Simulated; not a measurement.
# Changing one interface of TiC/SiC/NbC

What does a monolayer at the interface do to tunnelling in TiC/SiC/NbC? The lower electrode is TiC rock salt(111), the upper one NbC rock salt(111); the barrier is SiC wurtzite(0001) (whole bilayers). In the first transport cell, after relaxation, the nearest pair of electrode and barrier is Ti–C at 2.09 Å, along the normal, at the lower face and C–Si at 1.87 Å, along the normal, at the upper one. Added layers are forced onto the same net, whatever their own spacing. All share a net of side 3.076 Å, which strains the lower electrode by +0.5 %, the upper one by -3.3 % and the barrier by -0.4 %, against typed lattice constants near PBE's. The first steps treat the bulk electrodes alone.

Program: an electronic-structure code. Level of theory: PBE DFT, plane waves, PAW files, in the first sound run; inputs show where later runs differ. Results are calculated unless marked as measured.

## Step 1: Starting point

It takes space group R-3m (No. 166, trigonal). The conventional cell has a = 3.076 Å, b = 3.076 Å, c = 7.475 Å, α = 90.00°, β = 90.00°, γ = 120.00°. Nearest to Ti lie 6 C at 2.17 Å. Nearest to C lie 6 Ti at 2.17 Å. Farther neighbours are not listed.

## Step 2: The strained electrode, electrode TiC rock salt(111)

The electrode is held to the junction's net and relaxed along the normal; its spacing is used for the ideal lead layers.

input.yaml

```yaml
crystal:
  lattice:
    - [3.076, 0.0, 0.0]
    - [-1.538, 2.663894142, 0.0]
    - [0.0, 0.0, 7.4753846804]
  atoms:
    - { symbol: Ti, position: [0.0, 0.0, 0.0] }
    - { symbol: C, position: [0.3333333333, 0.6666666667, 0.1666666667] }
    - { symbol: Ti, position: [0.6666666667, 0.3333333333, 0.3333333333] }
    - { symbol: C, position: [0.0, 0.0, 0.5] }
    - { symbol: Ti, position: [0.3333333333, 0.6666666667, 0.6666666667] }
    - { symbol: C, position: [0.6666666667, 0.3333333333, 0.8333333333] }
kpoints:
  mp_grid: { grid: [12, 12, 4] }
scf:
  occupations: { method: fermi_dirac, width: 0.1 }
  max_iter: 150
hamiltonian:
  xc: pbe
relax:
  f_tol: 0.01
  max_steps: 40
  cell: { fix: [a, b, angles] }
```

Started as:

```console
$ dft run input.yaml --threads 4 --pin off --max-ram 12288MiB --backend cpu --events-out ev --progress --plain --runs-dir out
```

Numbers of over 12 decimals in the logs are rounded to 6 here.

Log:

```text
Engine: dft, aarch64-unknown-linux-gnu
Pseudopotentials: kind: paw
Pseudopotential: Ti, paw, valence charge 12, recommended cutoff 420 eV (normal), Ti.paw
Pseudopotential: C, paw, valence charge 4, recommended cutoff 420 eV (normal), C.paw
Functional definition: PBE
  parameter kappa = 0.804
  parameter beta = 0.066725
  exchange = pbe_x(kappa = kappa, mu = beta*pi^2/3)
  correlation = pbe_c(beta = beta)
Crystal: 6 atoms, lattice volume = 61.254 Å³
Basis set: ecut = 420 eV, 1213 PW (Γ), exchange–correlation on 48×48×100 points (8 copies of the dense FFT grid, shifted against one another)
Bands: 30, of which v1, the nominal top of the filled ones, is band 24 counted from 1 (23 counted from 0)
Symmetry: 36 space group operations
Space group: R-3m (ITA 166), of the structure as read, at distance tolerance 3.9e-5 Å
k-points: 69 of 576
Non-local potential: Ti, projectors of the file, l = 0: 3, l = 1: 2, l = 2: 3, l = 3: 1
Non-local potential: C, projectors of the file, l = 0: 2, l = 1: 2, l = 2: 1
PAW form: soft (Blöchl's): semilocal exchange-correlation on the pseudo side does not see the compensation charge
PAW one-centre angular grid: Ti, 590 points (default); XC on 64 Gauss nodes
PAW one-centre angular grid: C, 110 points (default); XC on 64 Gauss nodes
Initial density: superposition of atomic densities (neutral atoms: chi_scale 0, normalization atom), corrected by the library's trained network
Initial wavefunctions: pseudopotential atomic-orbital guess
Functional: x = pbe(κ = 0.804, μ = 0.219515), c = pbe(β = 0.066725)
SCF iter   1: F=—  HF=-8256.828876 eV  |F-HF|=—  |Δ(HF+E_count)|=         —  Δρ=3.69e-3  dr2=5.73e-3  ethr=1.77e-3  ⟨swp⟩=4.0  Hψ=7712  notcnv=0
preconditioner: auto → Kerker (q_TF=auto, 2.620 Å⁻¹)  [metal: Δε(μ)=0.030 eV  Ē_g=6.736 eV  σ=0.100 eV  W_gap=0.08  n_scr=24 (ndim 8)  ℏωp=23.2 eV  f_vac=0.000  D(μ)=0.88/eV (n_scr^D=2)]
SCF iter   2: F=—  HF=-8256.827680 eV  |F-HF|=—  |Δ(HF+E_count)|=   1.20e-3  Δρ=1.76e-3  dr2=8.62e-4  ethr=1.19e-5  ⟨swp⟩=2.3  Hψ=3235  notcnv=0
SCF iter   3: F=—  HF=-8256.827721 eV  |F-HF|=—  |Δ(HF+E_count)|=   4.08e-5  Δρ=9.82e-4  dr2=2.85e-4  ethr=1.80e-6  ⟨swp⟩=2.2  Hψ=2495  notcnv=0
SCF iter   4: F=—  HF=-8256.827729 eV  |F-HF|=—  |Δ(HF+E_count)|=   7.92e-6  Δρ=1.24e-4  dr2=7.38e-6  ethr=5.94e-7  ⟨swp⟩=2.4  Hψ=2718  notcnv=0
SCF iter   5: F=—  HF=-8256.827711 eV  |F-HF|=—  |Δ(HF+E_count)|=   1.82e-5  Δρ=2.36e-5  dr2=1.87e-7  ethr=1.54e-8  ⟨swp⟩=2.0  Hψ=2895  notcnv=0
SCF iter   6: F=-8256.827711 eV  HF=-8256.827711 eV  |F-HF|=1.65e-9  |Δ(HF+E_count)|=   7.29e-9  Δρ=7.47e-6  dr2=2.21e-8  ethr=2.08e-10  ⟨swp⟩=4.0  Hψ=6169  notcnv=0
SCF 1 converged in 6 iterations: F = -8256.827711 eV  dr2 = 2.21e-8
  greatest PAW one-centre occupation: 0.999 electrons in one spin orbital (limit 2), on the Ti atom at site 4 (counted from 0), in its partial waves of l = 0
relax step   1: F+E_penalty+E_count = -8256.82771062 eV  Δ(F+E_penalty+E_count) = +0.000e0 eV  max|allowed force component| = 8.537e-26 eV/Å  Δτ_max = 0.0000 Å  P = -0.951 GPa  Ω = 61.254 Å³  fix = [a, b, alpha, beta, gamma]  reactions: a -1.830, b -1.830 GPa  (6 SCF iters, dr2 threshold 1.00e-7 eV, accepted)
Crystal: 6 atoms, lattice volume = 61.389 Å³
Initial density: handed on by an earlier stage of this run
Initial wavefunctions: those handed on with the density
iter 1 solved again at ethr=4.76e-7 eV; its pass at ethr=3.10e-3 eV (dr2=2.28e-4 eV) is discarded
SCF iter   1: F=—  HF=-8256.827774 eV  |F-HF|=—  |Δ(HF+E_count)|=         —  Δρ=5.35e-4  dr2=2.13e-4  ethr=4.76e-7  ⟨swp⟩=2.0  Hψ=10410  notcnv=0
preconditioner: auto → Kerker (q_TF=auto, 2.619 Å⁻¹)  [metal: Δε(μ)=0.041 eV  Ē_g=6.743 eV  σ=0.100 eV  W_gap=0.10  n_scr=24 (ndim 8)  ℏωp=23.2 eV  f_vac=0.000  D(μ)=0.87/eV (n_scr^D=2)]
SCF iter   2: F=—  HF=-8256.827731 eV  |F-HF|=—  |Δ(HF+E_count)|=   4.27e-5  Δρ=1.85e-4  dr2=1.40e-5  ethr=4.44e-7  ⟨swp⟩=2.0  Hψ=2903  notcnv=0
SCF iter   3: F=—  HF=-8256.827729 eV  |F-HF|=—  |Δ(HF+E_count)|=   1.77e-6  Δρ=9.00e-5  dr2=3.32e-6  ethr=2.91e-8  ⟨swp⟩=2.9  Hψ=3884  notcnv=0
SCF iter   4: F=-8256.827729 eV  HF=-8256.827729 eV  |F-HF|=6.51e-8  |Δ(HF+E_count)|=   3.73e-7  Δρ=2.01e-5  dr2=1.88e-7  ethr=1.25e-9  ⟨swp⟩=2.9  Hψ=7108  notcnv=0
SCF 2 converged in 4 iterations: F = -8256.827729 eV  dr2 = 1.88e-7
relax step   2: F+E_penalty+E_count = -8256.82772902 eV  Δ(F+E_penalty+E_count) = -1.840e-5 eV  max|allowed force component| = 1.117e-25 eV/Å  Δτ_max = 0.0000 Å  P = -1.494 GPa  Ω = 61.389 Å³  energy of the carried Pulay correction = -2.254e-4 eV  fix = [a, b, alpha, beta, gamma]  reactions: a -2.128, b -2.128 GPa  (4 SCF iters, dr2 threshold 6.00e-7 eV, accepted)
Crystal: 6 atoms, lattice volume = 61.360 Å³
iter 1 solved again at ethr=2.21e-8 eV; its pass at ethr=3.10e-3 eV (dr2=1.06e-5 eV) is discarded
SCF iter   1: F=—  HF=-8256.827806 eV  |F-HF|=—  |Δ(HF+E_count)|=         —  Δρ=1.15e-4  dr2=9.91e-6  ethr=2.21e-8  ⟨swp⟩=2.0  Hψ=10278  notcnv=0
preconditioner: auto → Kerker (q_TF=auto, 2.619 Å⁻¹)  [metal: Δε(μ)=0.045 eV  Ē_g=6.750 eV  σ=0.100 eV  W_gap=0.11  n_scr=24 (ndim 8)  ℏωp=23.2 eV  f_vac=0.000  D(μ)=0.87/eV (n_scr^D=2)]
SCF iter   2: F=—  HF=-8256.827799 eV  |F-HF|=—  |Δ(HF+E_count)|=   7.14e-6  Δρ=3.34e-5  dr2=4.59e-7  ethr=2.07e-8  ⟨swp⟩=2.0  Hψ=2903  notcnv=0
SCF iter   3: F=-8256.827799 eV  HF=-8256.827799 eV  |F-HF|=1.26e-8  |Δ(HF+E_count)|=   6.15e-8  Δρ=1.41e-5  dr2=6.25e-8  ethr=2.64e-10  ⟨swp⟩=4.0  Hψ=6156  notcnv=0
SCF 3 converged in 3 iterations: F = -8256.827799 eV  dr2 = 6.25e-8
relax step   3: F+E_penalty+E_count = -8256.82779881 eV  Δ(F+E_penalty+E_count) = -6.979e-5 eV  max|allowed force component| = 7.640e-26 eV/Å  Δτ_max = 0.0000 Å  P = -1.377 GPa  Ω = 61.360 Å³  energy of the carried Pulay correction = -1.764e-4 eV  fix = [a, b, alpha, beta, gamma]  reactions: a -2.064, b -2.064 GPa  (3 SCF iters, dr2 threshold 1.27e-7 eV, accepted)
Basis set: ecut = 420 eV, 1213 PW (Γ), exchange–correlation on 48×48×108 points (8 copies of the dense FFT grid, shifted against one another)
Initial wavefunctions: pseudopotential atomic-orbital guess (no wavefunctions were taken with the density)
iter 1 solved again at ethr=3.49e-8 eV; its pass at ethr=3.10e-3 eV (dr2=1.67e-5 eV) is discarded
SCF iter   1: F=—  HF=-8256.828063 eV  |F-HF|=—  |Δ(HF+E_count)|=         —  Δρ=1.82e-5  dr2=8.56e-8  ethr=3.49e-8  ⟨swp⟩=3.2  Hψ=12232  notcnv=0
preconditioner: auto → Kerker (q_TF=auto, 2.619 Å⁻¹)  [metal: Δε(μ)=0.044 eV  Ē_g=6.749 eV  σ=0.100 eV  W_gap=0.11  n_scr=24 (ndim 8)  ℏωp=23.2 eV  f_vac=0.000  D(μ)=0.87/eV (n_scr^D=2)]
SCF iter   2: F=—  HF=-8256.827996 eV  |F-HF|=—  |Δ(HF+E_count)|=   6.71e-5  Δρ=9.88e-6  dr2=2.30e-8  ethr=1.78e-10  ⟨swp⟩=2.2  Hψ=3047  notcnv=0
SCF iter   3: F=—  HF=-8256.827996 eV  |F-HF|=—  |Δ(HF+E_count)|=   1.02e-8  Δρ=3.61e-6  dr2=8.63e-9  ethr=4.78e-11  ⟨swp⟩=2.0  Hψ=3498  notcnv=0
SCF iter   4: F=—  HF=-8256.827996 eV  |F-HF|=—  |Δ(HF+E_count)|=   1.57e-9  Δρ=6.60e-7  dr2=1.39e-10  ethr=1.80e-11  ⟨swp⟩=2.0  Hψ=2840  notcnv=0
SCF iter   5: F=-8256.827996 eV  HF=-8256.827996 eV  |F-HF|=5.46e-12  |Δ(HF+E_count)|=  3.09e-11  Δρ=1.40e-7  dr2=1.09e-11  ethr=1.00e-12  ⟨swp⟩=4.0  Hψ=6392  notcnv=0
SCF 4 converged in 5 iterations: F = -8256.827996 eV  dr2 = 1.09e-11
relax step   4: F+E_penalty+E_count = -8256.82799582 eV  Δ(F+E_penalty+E_count) = -1.970e-4 eV  max|allowed force component| = 3.519e-28 eV/Å  Δτ_max = 0.0000 Å  P = -1.373 GPa  Ω = 61.360 Å³  fix = [a, b, alpha, beta, gamma]  reactions: a -2.062, b -2.062 GPa  stress off target by 5.72e-3 GPa on what of the cell is left free  SCF on the basis re-selected at this cell (its energy is not comparable with the rows above)  (5 SCF iters)
basis re-selected at this cell: Δ(F+E_penalty+E_count) = -1.970e-4 eV, ΔP = +0.004 GPa vs the last step (what re-selecting the basis moved, of the pressure what is left beyond the Pulay correction that the steps carried, after the strain that the cell walked since its last selection, with what the two solves' SCF thresholds leave and, on support functions, any second-order correction that the steps lacked; it is no measure of the basis error at this ecutwfc). The dense FFT grid was sized anew with the basis: this SCF ran on 24×24×54 points, the steps before it on 24×24×50, so part of this shift can come from that change (see relax.cell in the input reference). [rest of the remark cut]
SCF converged after 5 iterations
Free energy (F): -8256.827996 eV
Harris-Foulkes:  -8256.827996 eV  (|F-HF|=5.46e-12)
Internal energy: -8256.798221 eV  (E = F + TS)
E sigma→0 (E₀):  -8256.813108 eV
Entropy (-TS):   -0.029775 eV (-4.963 meV/atom)
Fermi energy:    14.594438 eV
--- Per-component energies (eV) ---
  E_band       = -338.366773
  E_kinetic    = 1085.760465
  E_local      = -2338.281878  (includes V_loc(G=0)·N_el)
  E_nonlocal   = 95.793379
  E_hartree    = 947.818342
  E_xc         = -441.897454
  E_vxc        = -551.814733  (∫ρ·V_xc dr)
  E_paw        = -3435.570505  (= ΣΔE_a)
  E_vpaw       = -525.461243  (= ΣTr[D̂ρ^β])
  E_aug_tail   = 0.000508  (compensation charges beyond the density's cutoff)
  E_ewald      = -4170.421077
  E_smearing   = -0.029775  (= −TS)
  E_closure    = -0.000000  (closes the sum)
  Σ components = -8256.827996   (vs F -8256.827996, Δ=0.00e0)
--- Forces (eV/Å), atoms counted from 1 ---
  atom   1  Ti    -0.00000000     0.00000000     0.00000000
  atom   2  C     -0.00000000     0.00000000     0.00000000
  atom   3  Ti    -0.00000000     0.00000000     0.00000000
  atom   4  C     -0.00000000     0.00000000     0.00000000
  atom   5  Ti     0.00000000     0.00000000     0.00000000
  atom   6  C     -0.00000000     0.00000000    -0.00000000
  max |Σ_I F_I| component: 1.38e-27 eV/Å
--- Stress (GPa, compression-positive) ---
       -2.062459      -0.000000       0.000000
        0.000000      -2.062459       0.000000
        0.000000       0.000000       0.005722
  P = ⅓ Tr σ = -1.3731 GPa (-13.731 kbar)
--- Relaxed structure (3 steps of the walk, 3 accepted, 1 SCFs on fresh bases) ---
  F+E_penalty+E_count = -8256.82799582 eV   max|allowed force component| = 3.519e-28 eV/Å   (the final SCF, on the basis selected at the relaxed cell)
  cell:  # Å, volume = 61.3595 Å³
    - [3.076000, 0, 0]
    - [-1.538000, 2.663894, 0]
    - [0, 0, 7.488219]
  atoms:
    - { symbol: Ti, position: [0, 0, 0] }
    - { symbol: C, position: [0.333333, 0.666667, 0.166667] }
    - { symbol: Ti, position: [0.666667, 0.333333, 0.333333] }
    - { symbol: C, position: [0, 0, 0.5] }
    - { symbol: Ti, position: [0.333333, 0.666667, 0.666667] }
    - { symbol: C, position: [0.666667, 0.333333, 0.833333] }
```

Wall time 5.5 s (4 threads of Arm Neoverse V2, shared host); peak memory 0.43 GiB.

Relaxation path:

```csv
step,energy less that of the first step (eV),largest force component (eV/Å),pressure (GPa),volume (Å³)
1,0.0000,0.0000,-0.95,61.25
2,0.0000,0.0000,-1.49,61.39
3,-0.0001,0.0000,-1.38,61.36
4*,-0.0003,0.0000,-1.37,61.36
```

Relaxation steps marked * repeat the geometry before them on a plane-wave basis chosen anew for their cell, so energy and pressure can jump there.

The run keeps the 36 symmetry operations that it works with, so distortions that break them were not tested.

```csv
"conventional cell, symmetrised",before,after,change
a (Å),3.076,3.076,-0.0 %
b (Å),3.076,3.076,-0.0 %
c (Å),7.475,7.488,+0.2 %
volume (Å³/atom),10.21,10.23,+0.2 %
```

Final coordinates:

```xyz
6
Lattice="3.0760 0.0000 0.0000 -1.5380 2.6639 0.0000 0.0000 0.0000 7.4882" Properties=species:S:1:pos:R:3 pbc="T T T"
Ti    0.0000    0.0000    0.0000
C     0.0000    1.7759    1.2480
Ti    1.5380    0.8880    2.4961
C     0.0000    0.0000    3.7441
Ti    0.0000    1.7759    4.9921
C     1.5380    0.8880    6.2402
```

Numbers from this step:

```yaml
free_energy: -8256.8280 eV
fermi_energy: 14.59 eV
pressure: -1.373 GPa
```

The cell grew by 0.2 % in volume.

## Step 3: The strained electrode, electrode NbC rock salt(111)

System of this step: NbC. It takes space group R-3m (No. 166, trigonal). The conventional cell has a = 3.076 Å, b = 3.076 Å, c = 7.976 Å, α = 90.00°, β = 90.00°, γ = 120.00°. Nearest to Nb lie 6 C at 2.22 Å. C has 6 Nb at 2.22 Å nearest. Farther neighbours are not listed.

The electrode is held to the junction's net and relaxed along the normal; its spacing is used for the ideal lead layers.

input.yaml, the sections that differ from step 2:

```yaml
crystal:
  lattice:
    - [3.076, 0.0, 0.0]
    - [-1.538, 2.663894142, 0.0]
    - [0.0, 0.0, 7.9759473637]
  atoms:
    - { symbol: Nb, position: [0.0, 0.0, 0.0] }
    - { symbol: C, position: [0.3333333333, 0.6666666667, 0.1666666667] }
    - { symbol: Nb, position: [0.6666666667, 0.3333333333, 0.3333333333] }
    - { symbol: C, position: [0.0, 0.0, 0.5] }
    - { symbol: Nb, position: [0.3333333333, 0.6666666667, 0.6666666667] }
    - { symbol: C, position: [0.6666666667, 0.3333333333, 0.8333333333] }
# kpoints, scf, hamiltonian, relax: as in step 2
```

Log:

```text
[...]
Crystal: 6 atoms, lattice volume = 65.356 Å³
Basis set: ecut = 420 eV, 1239 PW (Γ), exchange–correlation on 48×48×108 points (8 copies of the dense FFT grid, shifted against one another)
Bands: 32, of which v1, the nominal top of the filled ones, is band 26 counted from 1 (25 counted from 0)
Symmetry: 36 space group operations
[...]
k-points: 69 of 576
[...]
SCF iter   1: F=—  HF=-14412.742748 eV  |F-HF|=—  |Δ(HF+E_count)|=         —  Δρ=3.78e-3  dr2=1.13e-2  ethr=1.77e-3  ⟨swp⟩=5.0  Hψ=8884  notcnv=0
[...]
SCF iter   6: F=-14412.739904 eV  HF=-14412.739904 eV  |F-HF|=5.68e-10  |Δ(HF+E_count)|=   1.41e-8  Δρ=1.85e-6  dr2=2.07e-9  ethr=9.61e-11  ⟨swp⟩=2.0  Hψ=7330  notcnv=0
SCF 1 converged in 6 iterations: F = -14412.739904 eV  dr2 = 2.07e-9
[...]
relax step   1: F+E_penalty+E_count = -14412.73990448 eV  Δ(F+E_penalty+E_count) = +0.000e0 eV  max|allowed force component| = 8.053e-26 eV/Å  Δτ_max = 0.0000 Å  P = +11.451 GPa  Ω = 65.356 Å³  fix = [a, b, alpha, beta, gamma]  reactions: a +18.484, b +18.484 GPa  (6 SCF iters, dr2 threshold 1.00e-7 eV, accepted)
Crystal: 6 atoms, lattice volume = 64.827 Å³
[...]
SCF iter   4: F=-14412.741548 eV  HF=-14412.741548 eV  |F-HF|=4.78e-8  |Δ(HF+E_count)|=   2.10e-6  Δρ=3.25e-5  dr2=4.91e-7  ethr=1.18e-9  ⟨swp⟩=3.0  Hψ=9583  notcnv=0
SCF 2 converged in 4 iterations: F = -14412.741548 eV  dr2 = 4.91e-7
relax step   2: F+E_penalty+E_count = -14412.74154771 eV  Δ(F+E_penalty+E_count) = -1.643e-3 eV  max|allowed force component| = 1.034e-26 eV/Å  Δτ_max = 0.0000 Å  P = +14.285 GPa  Ω = 64.827 Å³  energy of the carried Pulay correction = +8.032e-4 eV  fix = [a, b, alpha, beta, gamma]  reactions: a +20.361, b +20.361 GPa  (4 SCF iters, dr2 threshold 6.00e-7 eV, accepted)
Crystal: 6 atoms, lattice volume = 65.065 Å³
[...]
SCF iter   4: F=-14412.742748 eV  HF=-14412.742748 eV  |F-HF|=3.91e-9  |Δ(HF+E_count)|=   4.24e-7  Δρ=1.37e-5  dr2=7.49e-8  ethr=1.18e-9  ⟨swp⟩=2.8  Hψ=8996  notcnv=0
SCF 3 converged in 4 iterations: F = -14412.742748 eV  dr2 = 7.49e-8
relax step   3: F+E_penalty+E_count = -14412.74274817 eV  Δ(F+E_penalty+E_count) = -1.200e-3 eV  max|allowed force component| = 3.456e-26 eV/Å  Δτ_max = 0.0000 Å  P = +12.998 GPa  Ω = 65.065 Å³  energy of the carried Pulay correction = +4.416e-4 eV  fix = [a, b, alpha, beta, gamma]  reactions: a +19.506, b +19.506 GPa  (4 SCF iters, dr2 threshold 6.00e-7 eV, accepted)
[...]
SCF iter   5: F=-14412.742332 eV  HF=-14412.742332 eV  |F-HF|=3.64e-12  |Δ(HF+E_count)|=  6.00e-11  Δρ=6.79e-8  dr2=1.67e-12  ethr=1.00e-12  ⟨swp⟩=4.0  Hψ=6732  notcnv=0
SCF 4 converged in 5 iterations: F = -14412.742332 eV  dr2 = 1.67e-12
relax step   4: F+E_penalty+E_count = -14412.74233151 eV  Δ(F+E_penalty+E_count) = +4.167e-4 eV  max|allowed force component| = 2.554e-26 eV/Å  Δτ_max = 0.0000 Å  P = +12.990 GPa  Ω = 65.065 Å³  fix = [a, b, alpha, beta, gamma]  reactions: a +19.502, b +19.502 GPa  stress off target by 3.43e-2 GPa on what of the cell is left free  SCF on the basis re-selected at this cell (its energy is not comparable with the rows above)  (5 SCF iters)
basis re-selected at this cell: Δ(F+E_penalty+E_count) = +4.167e-4 eV, ΔP = -0.008 GPa vs the last step (what re-selecting the basis moved, of the pressure what is left beyond the Pulay correction that the steps carried, after the strain that the cell walked since its last selection, with what the two solves' SCF thresholds leave and, on support functions, any second-order correction that the steps lacked; it is no m [...]
SCF converged after 5 iterations
Free energy (F): -14412.742332 eV
[...]
Internal energy: -14412.666735 eV  (E = F + TS)
E sigma→0 (E₀):  -14412.704533 eV
Entropy (-TS):   -0.075597 eV (-12.599 meV/atom)
Fermi energy:    19.408032 eV
[...]
--- Stress (GPa, compression-positive) ---
       19.502166      -0.000000       0.000000
       -0.000000      19.502166      -0.000000
       -0.000000      -0.000000      -0.034330
  P = ⅓ Tr σ = 12.9900 GPa (129.900 kbar)
--- Relaxed structure (3 steps of the walk, 3 accepted, 1 SCFs on fresh bases) ---
[...]
cell:  # Å, volume = 65.0647 Å³
    - [3.076000, 0, 0]
    - [-1.538000, 2.663894, 0]
    - [0, 0, 7.940398]
  atoms:
    - { symbol: Nb, position: [0, 0, 0] }
    - { symbol: C, position: [0.333333, 0.666667, 0.166667] }
    - { symbol: Nb, position: [0.666667, 0.333333, 0.333333] }
    - { symbol: C, position: [0, 0, 0.500000] }
    - { symbol: Nb, position: [0.333333, 0.666667, 0.666667] }
    - { symbol: C, position: [0.666667, 0.333333, 0.833333] }
```

Elapsed: 6.2 s, on 4 threads; peak memory 0.43 GiB; 23 s of CPU time.

The steps of the relaxation:

```csv
step,energy less that of the first step (eV),largest force component (eV/Å),pressure (GPa),volume (Å³)
1,0.0000,0.0000,11.45,65.36
2,-0.0016,0.0000,14.28,64.83
3,-0.0028,0.0000,13.00,65.06
4*,-0.0024,0.0000,12.99,65.06
```

Relaxation steps marked * repeat the geometry before them on a plane-wave basis chosen anew for their cell, so energy and pressure can jump there.

Forces are held to the 36 operations that the run works with; a distortion that breaks them can't arise in this run.

```csv
"conventional cell, symmetrised",before,after,change
a (Å),3.076,3.076,-0.0 %
b (Å),3.076,3.076,-0.0 %
c (Å),7.976,7.940,-0.4 %
volume (Å³/atom),10.89,10.84,-0.4 %
```

The relaxed structure:

```xyz
6
Lattice="3.0760 0.0000 0.0000 -1.5380 2.6639 0.0000 0.0000 0.0000 7.9404" Properties=species:S:1:pos:R:3 pbc="T T T"
Nb    0.0000    0.0000    0.0000
C     0.0000    1.7759    1.3234
Nb    1.5380    0.8880    2.6468
C     0.0000    0.0000    3.9702
Nb    0.0000    1.7759    5.2936
C     1.5380    0.8880    6.6170
```

This step gave:

```yaml
free_energy: -14412.7423 eV
fermi_energy: 19.41 eV
pressure: 12.99 GPa
```

(Part 1 of 7 ends here.)

[Logs are printed without paths, hosts, clocks, repeated set-up lines and the standing remarks that a program may print on its own settings, such as how far it seeks lower states.]

[Hosts, paths, dates, database ids (printed as entryN), source tags and the programs' standing remarks are cut or masked in the printed files.]
